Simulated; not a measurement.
# CH/CF (heterobilayer): band gap by G0W0 on PBE

Wanted: the fundamental gap of CH/CF (heterobilayer) with a many-body correction, and what it costs.

Program: an electronic-structure code. Level of theory: PBE, then G0W0 on it, plane waves, PAW. Results are calculated unless marked as measured.

## (1) Set-up

The cell holds 8 atoms: 4 C, 2 H and 2 F. Its edges and angles: a = 2.566 Å, b = 2.566 Å, c = 39.900 Å, α = 90.0°, β = 90.0°, γ = 120.0°. Regions: layer 1 (CH), 4 atoms (2 C and 2 H); layer 2 (CF), 4 atoms (2 C and 2 F). Vacuum lies along c.

The structure was relaxed with PBE-D3(BJ). The runs that relaxed it are not among those shown. The Coulomb interaction is cut off across the vacuum.

## (2) Bands along the symmetry lines

Levels along a band path, at the cheap level, show where the edges lie and whether the meshes to come will hold them.

This step: DFT, PBE, plane waves, PAW; PAW set soft_1.

Contents of input.yaml:

```yaml
crystal:
  lattice:
    - [2.566437744, 0.0, 0.0]
    - [-1.283218872, 2.2226002836, 0.0]
    - [0.0, 0.0, 39.9]
  atoms:
    - { symbol: C, position: [0.3333333333, 0.6666666667, 0.4346766731] }
    - { symbol: C, position: [0.6666666667, 0.3333333333, 0.4232652347] }
    - { symbol: H, position: [0.3333333333, 0.6666666667, 0.462430848] }
    - { symbol: H, position: [0.6666666667, 0.3333333333, 0.395478522] }
    - { symbol: C, position: [0.3333333333, 0.6666666667, 0.5701166025] }
    - { symbol: C, position: [0.6666666667, 0.3333333333, 0.5577596259] }
    - { symbol: F, position: [0.3333333333, 0.6666666667, 0.604521478] }
    - { symbol: F, position: [0.6666666667, 0.3333333333, 0.5233470204] }
  periodic: [true, true, false]
kpoints:
  mp_grid: { grid: [9, 9, 1] }
  band_path:
    path:
      - [0, 0, 0]
      - [0.5, 0, 0]
      - [0.3333333333333, 0.3333333333333, 0]
      - [0, 0, 0]
    npoints: 10
hamiltonian:
  xc: pbe
  pseudopotentials: { kind: paw, paw: { folder: soft_1 } }
scf:
  occupations: { method: fermi_dirac, width: 0.02 }
  n_extra_bands: 6
output:
  eigenvalues: true
  write_density: true
  write_potential: true
  elf: true
  volumetric_format: npy
```

Started as:

```bash
> dft run input.yaml --threads 8 --pin off --max-ram 17510MiB --backend cpu --events-out ev --progress --plain --runs-dir out
```

Numbers of over 12 decimals in the logs are rounded to 6 here.

Output:

```text
scf.n_extra_bands = 6 over 16 filled bands (N_el = 32.0): the run solves 22 bands
Engine: dft, aarch64-unknown-linux-gnu
Pseudopotentials: kind: paw
Pseudopotential: C, paw, valence charge 4, recommended cutoff 420 eV (normal), soft_1/C.paw
Pseudopotential: H, paw, valence charge 1, recommended cutoff 420 eV (normal), soft_1/H.paw
Pseudopotential: F, paw, valence charge 7, recommended cutoff 420 eV (normal), soft_1/F.paw
Functional definition: PBE
  parameter kappa = 0.804
  parameter beta = 0.066725
  exchange = pbe_x(kappa = kappa, mu = beta*pi^2/3)
  correlation = pbe_c(beta = beta)
Crystal: 8 atoms, lattice volume = 227.596 Å³
Basis set: ecut = 420 eV, 4543 PW (Γ)
Bands: 22, of which v1, the nominal top of the filled ones, is band 16 counted from 1 (15 counted from 0)
Symmetry: 6 space group operations
Space group: P3m1 (ITA 156), of the structure as read, at distance tolerance 6.1e-5 Å
k-points: 12 of 81 (time reversal used)
Non-local potential: C, projectors of the file, l = 0: 2, l = 1: 2, l = 2: 1
Non-local potential: H, projectors of the file, l = 0: 2, l = 1: 1
Non-local potential: F, projectors of the file, l = 0: 2, l = 1: 2, l = 2: 1
PAW form: soft (Blöchl's): semilocal exchange-correlation on the pseudo side does not see the compensation charge
PAW one-centre angular grid: C, 110 points (default); XC on 64 Gauss nodes
PAW one-centre angular grid: H, 110 points (default); XC on 64 Gauss nodes
PAW one-centre angular grid: F, 110 points (default); XC on 64 Gauss nodes
Initial wavefunctions: pseudopotential atomic-orbital guess
Functional: x = pbe(κ = 0.804, μ = 0.219515), c = pbe(β = 0.066725)
SCF iter   1: F=—  HF=-2652.819609 eV  |F-HF|=—  |Δ(HF+E_count)|=         —  Δρ=6.69e-2  dr2=7.45e0  ethr=3.10e-3  ⟨swp⟩=12.7  Hψ=2200  notcnv=0
preconditioner: auto → Resta (q_TF=auto, 1.967 Å⁻¹)  ε∞=1.6  [insulator: Δε(μ)=3.663 eV  Ē_g=17.522 eV  σ=0.020 eV  W_gap=1.00  n_scr=24 (ndim 8)  ℏωp=13.9 eV  f_vac=0.719  D(μ)=0.00/eV (n_scr^D=0)  ε∞_Penn≈1.6  vacuum switching on, ρ_ref=2.2e-2 e/Å³]
SCF iter   2: F=—  HF=-2650.569431 eV  |F-HF|=—  |Δ(HF+E_count)|=    2.25e0  Δρ=3.00e-2  dr2=1.02e0  ethr=3.10e-3  ⟨swp⟩=4.2  Hψ=678  notcnv=0  defer=19
SCF iter   3: F=—  HF=-2650.359534 eV  |F-HF|=—  |Δ(HF+E_count)|=   2.10e-1  Δρ=1.16e-2  dr2=2.26e-1  ethr=3.10e-3  ⟨swp⟩=4.2  Hψ=711  notcnv=0  defer=20
SCF iter   4: F=—  HF=-2650.311244 eV  |F-HF|=—  |Δ(HF+E_count)|=   4.83e-2  Δρ=3.41e-3  dr2=1.17e-2  ethr=7.06e-4  ⟨swp⟩=3.8  Hψ=675  notcnv=0  defer=19
SCF iter   5: F=—  HF=-2650.311196 eV  |F-HF|=—  |Δ(HF+E_count)|=   4.79e-5  Δρ=6.23e-4  dr2=3.92e-4  ethr=3.65e-5  ⟨swp⟩=3.2  Hψ=590  notcnv=0  defer=19
SCF iter   6: F=—  HF=-2650.311596 eV  |F-HF|=—  |Δ(HF+E_count)|=   4.00e-4  Δρ=1.61e-4  dr2=5.35e-5  ethr=1.23e-6  ⟨swp⟩=3.2  Hψ=615  notcnv=0  defer=19
SCF iter   7: F=—  HF=-2650.311573 eV  |F-HF|=—  |Δ(HF+E_count)|=   2.34e-5  Δρ=8.33e-5  dr2=1.88e-5  ethr=1.67e-7  ⟨swp⟩=3.5  Hψ=563  notcnv=0  defer=19
SCF iter   8: F=—  HF=-2650.311571 eV  |F-HF|=—  |Δ(HF+E_count)|=   1.54e-6  Δρ=1.92e-5  dr2=5.19e-7  ethr=5.87e-8  ⟨swp⟩=2.5  Hψ=393  notcnv=0  defer=19
SCF iter   9: F=—  HF=-2650.311572 eV  |F-HF|=—  |Δ(HF+E_count)|=   7.33e-7  Δρ=7.97e-6  dr2=2.45e-7  ethr=3.13e-10  ⟨swp⟩=20.9  Hψ=2104  notcnv=0
SCF iter  10: F=-2650.311572 eV  HF=-2650.311572 eV  |F-HF|=3.88e-9  |Δ(HF+E_count)|=   7.02e-9  Δρ=2.99e-6  dr2=7.84e-9  ethr=3.13e-10  ⟨swp⟩=2.2  Hψ=820  notcnv=0
SCF 1 converged in 10 iterations: F = -2650.311572 eV  dr2 = 7.84e-9
  greatest PAW one-centre occupation: 0.934 electrons in one spin orbital (limit 2), on the F atom at site 7 (counted from 0), in its partial waves of l = 0
NSCF: frozen V_eff on 31 k-points
WARN: The output density's exchange-correlation potential varies sharply where the density is thin. Do not read a vacuum level from v_tot or v_xc, or from such a field of the output density. On a cell that repeats whose density bears no net charge and no dipole along the vacuum's axis use v_es (v_loc + v_h of the components); under efield.dipole_correction with no amplitude use v_es + v_field, which holds any externa [...]
SCF converged after 10 iterations
Free energy (F): -2650.311572 eV
Harris-Foulkes:  -2650.311572 eV  (|F-HF|=3.88e-9)
Internal energy: -2650.311564 eV  (E = F + TS)
E sigma→0 (E₀):  -2650.311568 eV
Entropy (-TS):   -0.000008 eV (-0.001 meV/atom)
Fermi energy:    -4.663236 eV
--- Per-component energies (eV) ---
  E_band       = -500.351078
  E_kinetic    = 775.919646
  E_local      = -112540.525034  (includes V_loc(G=0)·N_el)
  E_nonlocal   = 267.270877
  E_hartree    = 55813.229058
  E_xc         = -359.708983
  E_vxc        = -452.212744  (∫ρ·V_xc dr)
  E_paw        = -810.347046  (= ΣΔE_a)
  E_vpaw       = -177.260981  (= ΣTr[D̂ρ^β])
  E_aug_tail   = -0.000741  (compensation charges beyond the density's cutoff)
  E_ewald      = 54203.850659
  E_smearing   = -0.000008  (= −TS)
  E_closure    = -0.000000  (closes the sum)
  Σ components = -2650.311572   (vs F -2650.311572, Δ=0.00e0)
--- Band table (eV; the first three rows and the last of 12) ---
  k-point 0: bands = [... 12 lower, -7.7132, -7.4453, -4.8169, -4.8169, -4.5234, -0.8644 (-0.8645°), -0.2764 (-0.2836°), -0.1653, ... 2 higher]
  k-point 1: bands = [... 12 lower, -8.0001, -7.3409, -6.0895, -5.3391, -3.9384, -0.5357 (-0.5358°), -0.1029 (-0.1033°), 0.1609 (0.1518°?), ... 2 higher]
  k-point 2: bands = [... 12 lower, -8.7693, -8.5230, -7.1073, -6.3847, -3.0715, 0.1210 (0.1211°), 0.4332 (0.4332°), 1.1792 (1.1750°), ... 2 higher]
  k-point 11: bands = [... 12 lower, -11.4433, -10.8263, -8.7674, -8.7557, 1.1596, 1.1895, 3.1920, 3.3987, ... 2 higher]
  ° read free of the cell's end (the report's vacuum.weakly_bound_levels)
  °? not known for the slab's own: over its row's bound_up_to_ev there, or no deeper under its free states than its continued_xc_part_ev in size
```

It took 2.7 s on 8 threads of Arm Neoverse V1, shared host; peak memory 0.57 GiB.

In the SCF lines HF is the Harris–Foulkes energy and dr2 the Hartree energy of the density residual, in eV; the loop may stop once dr2 is under the threshold and the program's other checks hold. Hψ counts applications of the Hamiltonian.

This step gave:

```yaml
filled_bands: 16
gap: 0.2935 eV
valence_top_at: Γ
conduction_bottom_at: Γ
least_direct_gap: 0.2935 eV
cell_height: 39.90 Å
thickness_between_outer_atoms: 8.341 Å
ionisation_potential_top_face: 4.778 eV
electron_affinity_top_face: 4.485 eV
```

The gap is direct, at Γ.

Electronic bands along the path, in eV, zero at the top of the highest nominally filled band:

```csv
point,band 13,band 14,band 15,band 16,band 17,band 18,band 19,band 20
Γ,-2.90,-2.63,0.00,0.00,0.29,3.95,4.54,4.65
halfway,-4.64,-3.83,-2.27,-1.83,1.92,5.04,5.54,6.29
M,-5.59,-4.37,-3.10,-3.06,2.64,5.91,6.00,7.82
halfway,-5.62,-5.15,-4.50,-3.22,4.51,6.18,6.90,8.15
K,-6.63,-6.01,-3.95,-3.94,5.98,6.01,8.01,8.22
halfway,-4.92,-4.46,-3.36,-2.12,2.72,6.03,6.08,6.85
Γ,-2.90,-2.63,0.00,0.00,0.29,3.95,4.54,4.65
```

Valence density in the ca plane at fractional y = 0.333, with atoms of C and H and F within 0.2 Å of it. It is the smooth field of the valence electrons, not physical close to the nuclei.

Ten steps, logarithmic in the rise over the least value, from '0' (0 e/Å³) to '9' (11 e/Å³), each cell a mean:
```
00000000000000000001234454321000135654454322
00000000000000000001355555310000158975555311
00000000000000000002466655310000159986555310
00000000000000000001345555310000147865555311
00000000000000000000123454321000025543454322
00000000000000000000012344322100012222344333
00000000000000000000011344322100001111344334
00000000000000000000112344321100012222344323
```
Columns run along c (16.0 Å, from fractional 0.21 to 0.61 of the cell), rows up along a (2.6 Å). Atoms in or near the plane, at fractional coordinates: C at (0.42, 0.67), H at (0.40, 0.67), C at (0.56, 0.67), F at (0.52, 0.67).

ELF in the ca plane at fractional y = 0.333, with atoms of C and H and F within 0.2 Å of it. It is the smooth field of the valence electrons, not physical close to the nuclei.

Values in units of 1e-1, 5 rows by 16 columns, each cell a mean:
```
0.0 0.0 0.8 7.6 8.6 6.3 3.0 0.5 3.6 7.5 5.2 4.9 1.4 0.7 0.0 0.0
0.0 0.0 1.8 9.3 9.7 2.9 2.5 0.1 4.2 6.6 3.7 3.2 0.2 0.1 0.0 0.0
0.0 0.0 0.7 7.2 8.2 6.5 3.2 0.8 3.4 7.4 5.2 5.1 1.8 1.0 0.0 0.0
0.0 0.0 0.1 1.0 2.0 5.8 4.8 4.0 0.7 2.4 3.5 4.8 5.5 3.3 0.1 0.0
0.0 0.0 0.1 1.0 2.1 5.9 4.8 3.9 0.8 2.6 3.6 4.9 5.5 3.3 0.1 0.0
```
Columns run along c (16.0 Å, from fractional 0.29 to 0.69 of the cell), rows up along a (2.6 Å). Atoms in or near the plane, at fractional coordinates: C at (0.42, 0.67), H at (0.40, 0.67), C at (0.56, 0.67), F at (0.52, 0.67).

## (3) The quasiparticle correction

G0W0 replaces the xc potential by the self-energy, built once from these orbitals. Only a window of levels is corrected, while the sums run over the empty bands that the input names. This step takes PAW set soft_1 files.

This step: G0W0 on PBE, plane waves, PAW; PAW set soft_1.

input.yaml, the sections that differ from step 2:

```yaml
kpoints:
  mp_grid: { grid: [6, 6, 1] }
scf:
  occupations: { method: fixed }
  convergence: { dr2_threshold: 1.0e-10 }
gw:
  n_empty_bands: 210
  ecut_chi: 55.0
  qp_bands: [v2, c2]
  qp_kpoints: band_edges
  screening: { model: contour_deformation }
# crystal, hamiltonian: as in step 2
# output: removed
```

Output:

```text
[...]
Crystal: 8 atoms, lattice volume = 227.596 Å³
Basis set: ecut = 420 eV, 4543 PW (Γ)
Bands: 24, of which v1, the nominal top of the filled ones, is band 16 counted from 1 (15 counted from 0)
Symmetry: 6 space group operations
[...]
k-points: 7 of 36 (time reversal used)
[...]
SCF iter   1: F=—  HF=-2652.812531 eV  |F-HF|=—  |Δ(HF+E_count)|=         —  Δρ=6.69e-2  dr2=7.43e0  ethr=3.10e-3  ⟨swp⟩=6.7  Hψ=989  notcnv=0  defer=41
[...]
SCF iter  13: F=-2650.302176 eV  HF=-2650.302176 eV  |F-HF|=5.14e-11  |Δ(HF+E_count)|=  2.27e-12  Δρ=4.20e-8  dr2=2.17e-12  ethr=1.00e-12  ⟨swp⟩=2.7  Hψ=314  notcnv=0
SCF 1 converged in 13 iterations: F = -2650.302176 eV  dr2 = 2.17e-12
[...]
NSCF: frozen V_eff on 7 k-points
G₀W₀ screening: q 1/7
[... further progress lines ...]
SCF converged after 13 iterations
Free energy (F): -2650.302176 eV
[...]
Internal energy: -2650.302176 eV  (E = F + TS)
E sigma→0 (E₀):  -2650.302176 eV
Fermi energy:    -4.814519 eV
[...]
--- Band table (eV; the first three rows and the last of 7) ---
  k-point 0: bands = [... 12 lower, -7.7126, -7.4442, -4.8145, -4.8145, -4.5234, -0.8637 (-0.8638°), -0.2768 (-0.2841°), -0.1642 (-0.1642°?), ... 4 higher]
  k-point 1: bands = [... 12 lower, -8.2616, -7.4576, -7.1192, -5.8444, -3.4786, -0.1619 (-0.1620°), 0.0397 (0.0397°), 0.6037 (0.5953°), ... 4 higher]
  k-point 2: bands = [... 12 lower, -10.9983, -8.9383, -7.3022, -7.2046, -2.5149, 0.5428, 1.4537 (1.4537°), 2.0317 (2.0317°), ... 4 higher]
  k-point 6: bands = [... 12 lower, -11.4438, -10.8265, -8.7659, -8.7542, 1.1603, 1.1901, 3.1928, 3.3997, ... 4 higher]
  ° read free of the cell's end (the report's vacuum.weakly_bound_levels)
[...]
--- G₀W₀: contour deformation, 8 samples at zero and on the imaginary axis and 2 off it, 36 q-points, 210 empty bands' worth ---
  eigenvalues of the whole cell's RPA ε∞ on this k-mesh (on a slab, of 1 + 4πα/V) = 1.1656, 1.6106, 1.6106; static W/v taken at q = 0 is 0.701304
  gw.qp_kpoints: band_edges: 5 of 7 stored k-points solved, in 1 pass; an edge of the gap read off the rows below is read off those points alone
    valence top: of the k-points left out ik 4 came nearest to being solved in a further pass, in band 16 (counted from 1, as in the quasiparticle table): it holds the edge there only if its correction is more favourable than any solved in that band by at least 2.122 eV; those differ by 0.928 eV
    conduction bottom: of the k-points left out ik 4 came nearest to being solved in a further pass, in band 17 (counted from 1, as in the quasiparticle table): it holds the edge there only if its correction is more favourable than any solved in that band by at least 2.408 eV; those differ by 0.757 eV
  `?` marks the rows in doubt; gw_qp.tsv's column doubts and the gw_qp event give each row's grounds
    ik  band        ε_KS         Σx   Σc(E_QP)       V_xc       Z   E_QP_lin       E_QP  E_QP is
     0    15     -4.8145   -20.4163     2.4508   -17.3601  0.8319    -5.4221    -5.4200  root
     0    16     -4.8145   -20.4163     2.4508   -17.3601  0.8319    -5.4221    -5.4200  root
     0    17     -4.5234   -11.4919    -3.5590   -17.1056  0.8479    -2.4353    -2.4688  root
     0    18     -0.8637    -2.1372    -1.6989    -4.5913  0.9095    -0.1052    -0.1086  root
     1    15     -7.1192   -18.7940     2.7247   -14.6799  0.8323    -8.5280    -8.5085  root
     1    16     -5.8444   -20.4435     2.6701   -17.0493  0.8272    -6.5720    -6.5685  root
     1    17     -3.4786   -11.7740    -3.7147   -17.6938  0.8432    -1.2286    -1.2735  root
     1    18     -0.1619    -3.5123    -2.2515    -6.8691  0.8918     0.9516     0.9435  root
     2    15     -7.3022   -20.7154     3.0798   -16.7524  0.8200    -8.1925    -8.1855  root
     2    16     -7.2046   -19.1925     2.8443   -14.8517  0.8316    -8.7254    -8.7012  root
     2    17     -2.5149   -10.5884    -3.9947   -16.7712  0.8410    -0.2810    -0.3268  root
     2    18      0.5428   -11.0822    -4.4340   -17.8595  0.8346     2.9533     2.8861  root
     3    15     -7.9120   -19.4569     3.0066   -14.9468  0.8252    -9.4414    -9.4155  root
     3    16     -7.8753   -20.8540     3.2521   -16.6623  0.8154    -8.8212    -8.8149  root
     3    17     -2.1718    -8.9954    -4.1496   -15.1823  0.8440    -0.0951    -0.1344  root
     3    18      1.0988   -12.2598    -4.7999   -19.6631  0.8282     3.8084     3.7022  root ?
     6    15     -8.7659   -20.0534     3.3217   -15.2265  0.8179   -10.2955   -10.2710  root
     6    16     -8.7542   -20.0093     3.2824   -15.1934  0.8174   -10.3158   -10.2877  root
     6    17      1.1603   -11.9260    -5.1083   -19.8283  0.8178     4.0793     3.9543  root ?
     6    18      1.1901   -11.9877    -5.0954   -19.9198  0.8173     4.1617     4.0268  root ?
```

It took 24 s on 8 threads; peak memory 2.3 GiB.

Numbers from this step:

* bands summed: 226
* plane waves in the screening matrix: 247
* q-points in the mesh: 36
* G0W0 gap on the mesh: 2.951 eV
* k of the valence top: 0, 0, 0
* k of the conduction bottom: 0, 0, 0
* starting gap on the mesh: 0.2911 eV
* Z at the valence top: 0.8319
* Z at the conduction bottom: 0.8479
* least direct G0W0 gap on the computed points: 2.951 eV

The gap on the mesh goes from 0.29 eV to 2.95 eV, a correction of +2.66 eV. Between the two edge states, bare exchange in place of the xc potential would open the gap by 8.67 eV, and correlation takes back 6.01 eV.

Limits: finite bands, cutoff and mesh; coarse mesh for a sheet. v1 is the top filled band, c1 the lowest empty one. The levels before and after the correction (eV, zero at the valence-band top of each column):

|  | conduction bottom | valence top |
| --- | --- | --- |
| Kohn-Sham | 0.29 | 0.00 |
| G0W0 | 2.95 | 0.00 |

|  | level | occupation | energy (eV) |
| --- | --- | --- | --- |
| Kohn-Sham | Γ v2-v1 | 2 | 0.000 |
| Kohn-Sham | Γ c1 | 0 | 0.291 |
| Kohn-Sham | Γ c2 | 0 | 3.951 |
| G0W0 | Γ v2-v1 | 2 | 0.000 |
| G0W0 | Γ c1 | 0 | 2.951 |
| G0W0 | Γ c2 | 0 | 5.311 |

How the two edges are built up, in eV (the quasiparticle level is the starting level plus Σx plus Σc less Vxc):

| run | edge | start | Σx | Σc | Vxc | Z | QP |
| --- | --- | --- | --- | --- | --- | --- | --- |
| G0W0 | valence top | -4.81 | -20.42 | 2.45 | -17.36 | 0.83 | -5.42 |
| G0W0 | conduction bottom | -4.52 | -11.49 | -3.56 | -17.11 | 0.85 | -2.47 |

## (4) Summary of results

```json
{
 "PBE gap": "0.29 eV, direct",
 "G0W0 gap on the mesh": "2.95 eV, from k = Γ to k = Γ",
 "GW settings": "6×6×1 mesh, 210 empty bands, screening to 55 eV, PAW set soft_1 files",
 "known limits": "not at the basis limit; coarse mesh for a sheet"
}
```

**Reading.** G0W0 changes the gap by +2.66 eV, from 0.29 eV to 2.95 eV on the mesh: the valence edge shifts by −0.61 eV and the conduction edge by +2.05 eV on the run's own scale; in a sheet such absolute shifts are far from their band limit. Z is 0.83 and 0.85 at the edges, as usual for well-defined quasiparticles. The GW step took 24 s, about 8.9 times the 2.7 s of the PBE step. The run is at finite bands, cutoff and mesh; with a second rung (100 bands and 30 eV gave 2.90 eV, 226 bands and 55 eV 2.95 eV), a line in one over the bands estimates the limit at 2.99 eV on this mesh. The mesh in the plane is coarse for a sheet; gap and any exciton binding can still move on denser ones.

[Paths, hosts, dates, memory and timing lines, banners, echoed tables and standing remarks are left out of the program output.]

[Logs are printed without paths, hosts, clocks, repeated set-up lines and the standing remarks that a program may print on its own settings, such as how far it seeks lower states.]

[Runs of the session that timed out or met a known fault of the program may be left out.]

[Cells called generated may have been cut or substituted from an entry of the Crystallography Open Database or the Materials Project.]

[Hosts, paths, dates, database ids (printed as entryN), source tags and the programs' standing remarks are cut or masked in the printed files.]
